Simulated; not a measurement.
# Sn2SeO (built on the sites of a database entry of SnSe): a soft mode frozen in, part 3 of 3

Aim: this structure of Sn2SeO (built on the sites of a database entry of SnSe) is to be tested for unstable modes, and one is followed downhill.

DFT LDA, scalar-relativistic, plane waves, PAW.

So far. Step 4 (The mode frozen in, largest atomic shift 0.6 Å): The run ends at a pressure of 1.26 GPa, with forces up to 0.76 eV/Å. Step 5 (Energy along the mode, all amplitudes (two of the runs …): The lowest of the steps tried is the last one, at 0.6 Å, 65.3 meV/atom below the parent; the bottom of the well need not coincide with a step.

The structure was built from a prototype and need not be the compound's stable phase.

**7. The new phase in its own primitive cell**

The relaxed structure is symmetrised, reduced to its primitive cell and relaxed tightly, as its phonons need.

input.yaml reads:

```yaml
crystal:
  lattice:
    - [4.3886509865, 0.0, 0.0]
    - [0.0, 3.7235899879, 0.0]
    - [-1.9247863795, 0.0, 5.5268429725]
  atoms:
    - { symbol: Sn, position: [0.9864069285, 0.5, 0.2305327224] }
    - { symbol: Sn, position: [0.9125706773, 0.0, 0.723803034] }
    - { symbol: Se, position: [0.4238174275, 0.5, 0.6990500525] }
    - { symbol: O, position: [0.8128444398, 0.0, 0.3466141913] }
kpoints:
  mp_grid: { grid: [10, 12, 8] }
hamiltonian:
  xc: lda
scf:
  occupations: { method: methfessel_paxton, width: 0.2 }
output:
  forces: true
  stress: true
  eigenvalues: true
relax:
  adjacent_minimum: "off"
  f_tol: 0.001
  max_steps: 60
  cell: { stress_tol: 0.01 }
```

On the command line:

```sh
> dft run input.yaml --threads 8 --pin off --max-ram 14336MiB --backend cpu --events-out ev --progress --plain --runs-dir out
```

Numbers of over 12 decimals in the logs are rounded to 6 here.

Log:

```text
[...]
Crystal: 4 atoms, lattice volume = 90.317 Å³
Basis set: ecut = 420 eV, 1763 PW (Γ)
Bands: 30, of which v1, the nominal top of the filled ones, is band 25 counted from 1 (24 counted from 0)
Symmetry: 2 space group operations
[...]
k-points: 294 of 960 (time reversal used)
[...]
--- Relaxed structure (3 steps of the walk, 3 accepted, 1 SCFs on fresh bases) ---
[...]
cell:  # Å, volume = 90.3419 Å³
    - [4.388604, 0, -0.000260192]
    - [0, 3.723363, 0]
    - [-1.925093, 0, 5.528871]
  atoms:
    - { symbol: Sn, position: [0.986520, 0.5, 0.230628] }
    - { symbol: Sn, position: [0.912532, 0, 0.723673] }
    - { symbol: Se, position: [0.423816, 0.5, 0.699111] }
    - { symbol: O, position: [0.812772, 0, 0.346588] }
[key lines of the parts left out:]
SCF converged after 8 iterations
Free energy (F): -17697.760367 eV
Fermi energy:    9.079444 eV
P = ⅓ Tr σ = -0.0008 GPa (-0.008 kbar)
```

Wall time 74 s (8 threads of Arm Neoverse N1, shared host); peak memory 0.96 GiB.

Little changed from the start: no atom moved by 0.005 Å and no cell edge by 0.1 %.

This step gave:

```yaml
pressure: -8.03e-4 GPa
volume_per_atom: 22.59 Å³
```

The largest force component left is 0.72 meV/Å and the pressure is -0.001 GPa, within the tolerances set. The cell now holds 22.59 Å³/atom.

**8. Modes of the new phase, k-mesh 10×12×8**

A relaxed structure may still be a saddle point, so its zone-centre modes are computed. No field response is asked, since the mesh shows no gap.

input.yaml, the sections that differ from step 7:

```yaml
crystal:
  lattice:
    - [4.3886035272, 0.0, -0.0002601916]
    - [0.0, 3.7233627244, 0.0]
    - [-1.9250932366, 0.0, 5.5288705252]
  atoms:
    - { symbol: Sn, position: [0.986520169, 0.5, 0.2306280702] }
    - { symbol: Sn, position: [0.912531885, 0.0, 0.7236731411] }
    - { symbol: Se, position: [0.4238155389, 0.5, 0.6991106444] }
    - { symbol: O, position: [0.8127718801, 0.0, 0.3465881445] }
output:
  eigenvalues: true
phonons:
  method: dfpt
# kpoints, hamiltonian, scf: as in step 7
# relax: removed
```

Log:

```text
[...]
Crystal: 4 atoms, lattice volume = 90.342 Å³
Basis set: ecut = 420 eV, 1763 PW (Γ), exchange–correlation on 60×50×80 points (8 copies of the dense FFT grid, shifted against one another)
Bands: 30, of which v1, the nominal top of the filled ones, is band 25 counted from 1 (24 counted from 0)
Symmetry: 2 space group operations
k-points: 294 of 960 (time reversal used)
[...]
SCF iter   1: F=—  HF=-17697.789748 eV  |F-HF|=—  |Δ(HF+E_count)|=         —  Δρ=1.24e-2  dr2=1.28e-1  ethr=1.77e-3  ⟨swp⟩=6.1  Hψ=39801  notcnv=0
[...]
SCF iter  14: F=-17697.760368 eV  HF=-17697.760368 eV  |F-HF|=0.00e0  |Δ(HF+E_count)|=    0.00e0  S|Δr|=    0.00e0  Δρ=4.85e-8  dr2=4.04e-12  ethr=1.00e-12  ⟨swp⟩=8.1  Hψ=39892  notcnv=0
[...]
SCF 1 converged in 14 iterations: F = -17697.760368 eV  dr2 = 4.04e-12
[...]
SCF converged after 14 iterations
[...]
Free energy (F): -17697.760368 eV
[...]
Internal energy: -17697.761005 eV  (E = F + TS)
E sigma→0 (E₀):  -17697.760527 eV
Entropy (-TS):   0.000636 eV (0.159 meV/atom)
Fermi energy:    9.079443 eV
[...]
--- Band table (eV; the first three rows and the last of 294) ---
  k-point 0: bands = [... 21 lower, 4.9656, 6.1292, 6.9629, 7.6633, 10.1684, 12.8592, 13.2921, 14.2709, ... 1 higher]
  k-point 1: bands = [... 21 lower, 4.9507, 6.1591, 6.9469, 7.6211, 10.3006, 12.7459, 13.1491, 13.9504, ... 1 higher]
  k-point 2: bands = [... 21 lower, 4.9752, 6.1949, 6.9076, 7.6115, 10.6228, 11.7814, 13.2569, 13.5406, ... 1 higher]
  k-point 293: bands = [... 21 lower, 5.1247, 5.2338, 5.8749, 7.1584, 10.2026, 12.1858, 13.0187, 13.4810, ... 1 higher]
[...]
ASR residual: 5.565e-5 → 0.000e0 eV/Å²; symmetrization residual: 3.105e-6 eV/Å²
  ASR residual per site (eV/Å²): 3.57e-5 5.57e-5 1.31e-5 2.14e-5
[...]
```

It took 4.1 min on 8 threads; peak memory 2.8 GiB.

This step gave:

- sum-rule residual before enforcement: 5.57e-5 eV/Å²
- point group: m
- highest optical mode at the zone centre (no LO-TO term): 426.8 cm⁻¹
- lowest optical zone-centre mode: 47.93 cm⁻¹

Patterns of degenerate modes are one choice out of their space. Modes at Γ, with each element's share of the kinetic energy:

```tsv
mode	frequency (cm⁻¹)	symmetry	Sn %	Se %	O %
1	0.0	acoustic	71	24	5
2	0.0	acoustic	71	24	5
3	0.0	acoustic	71	24	5
4	47.9	A'	95	3	2
5	72.8	A''	82	17	1
6	73.9	A'	27	71	2
7	115.5	A'	26	74	0
8	119.8	A''	42	57	1
9	143.5	A'	88	3	8
10	273.0	A''	4	2	94
11	274.7	A'	14	1	85
12	426.8	A'	7	0	93
```

Displacements in mode 4 (47.9 cm⁻¹), the largest set to 1:
```
Sn1 -0.95  0.00 -0.21
Sn2  1.00  0.00  0.40
Se3  0.01  0.00 -0.31
O4  -0.46  0.00  0.19
```

Displacements in mode 12 (426.8 cm⁻¹), the largest set to 1:
```
Sn1  0.03  0.00 -0.03
Sn2  0.01  0.00 -0.10
Se3  0.00  0.00 -0.01
O4  -0.30  0.00  1.00
```

Before it was imposed, the acoustic sum rule was missed by 5.6e-5 eV/Å². Small misses are needed for a sound result but don't prove that mesh and cutoff are converged. The lowest optical mode is real, 47.9 cm⁻¹.

**9. The phases reached**

The phases reached along the modes that were followed are set side by side.

Energies are those of the first relaxation, on the mesh of the frozen mode; space group, volume and gap are those of the last relaxation. Phases, by row:

```tsv
mode frozen in	space group	energy from parent (meV/atom)	volume (Å³/atom)	gap on mesh (eV)	lowest zone-centre optical mode (cm⁻¹)	largest shift (Å)
parent	Amm2	0	20.7	0	–	–
q = (0, 0, 0), 178i cm⁻¹	Cm	-199.2	22.48	0.365	69.4	0.688
q = (0, 0, 0), 169i cm⁻¹	Pm	-161.8	22.59	0	47.9	0.714
```

**10. What came out**

- unstable mode of the parent: q = (0, 0, 0), 169i cm⁻¹
- depth at the lowest point sampled: 65.3 meV/atom
- largest atomic shift at that point: 0.6 Å
- space group reached (within 0.01 Å): Pm
- energy gained over the parent (first relaxation, on the mesh of the frozen mode): 162 meV/atom
- volume per atom, phase reached: 22.6 Å³
- lowest optical zone-centre mode, phase reached: 47.9 cm⁻¹
- highest optical mode at the zone centre (no LO-TO term), phase reached: 427 cm⁻¹

What this shows: Along this mode the structure falls into Pm, 162 meV/atom below the parent. At the parent's cell the well is 65.29 meV/atom deep on the steps tried, with its lowest point at a shift of 0.6 Å. That is the last step tried, so the steps alone don't bracket the bottom of the well. Relaxing atoms and cell changes the gain by +96.51 meV/atom against the lowest step (energies at zero smearing). The new phase has no imaginary mode at the zone centre of its cell; other wavevectors were not checked. Of the 2 patterns followed to their end from this parent, this one ends 37.4 meV/atom above the lowest, Cm. Each path keeps the symmetry of its pattern, so a lower phase may lie along a pattern not tried. With no gap, or one that is small against the smearing, the frequencies hang on the k mesh and the smearing, most of all near Kohn anomalies. Spin-orbit coupling is left out, which can matter for the heavy elements here. The starting cell was built on a prototype and not taken from a measurement, so the phase need not exist.

[Logs are printed without paths, hosts, clocks, repeated set-up lines and the standing remarks that a program may print on its own settings, such as how far it seeks lower states.]

[Hosts, paths, dates, database ids (printed as entryN), source tags and the programs' standing remarks are cut or masked in the printed files.]
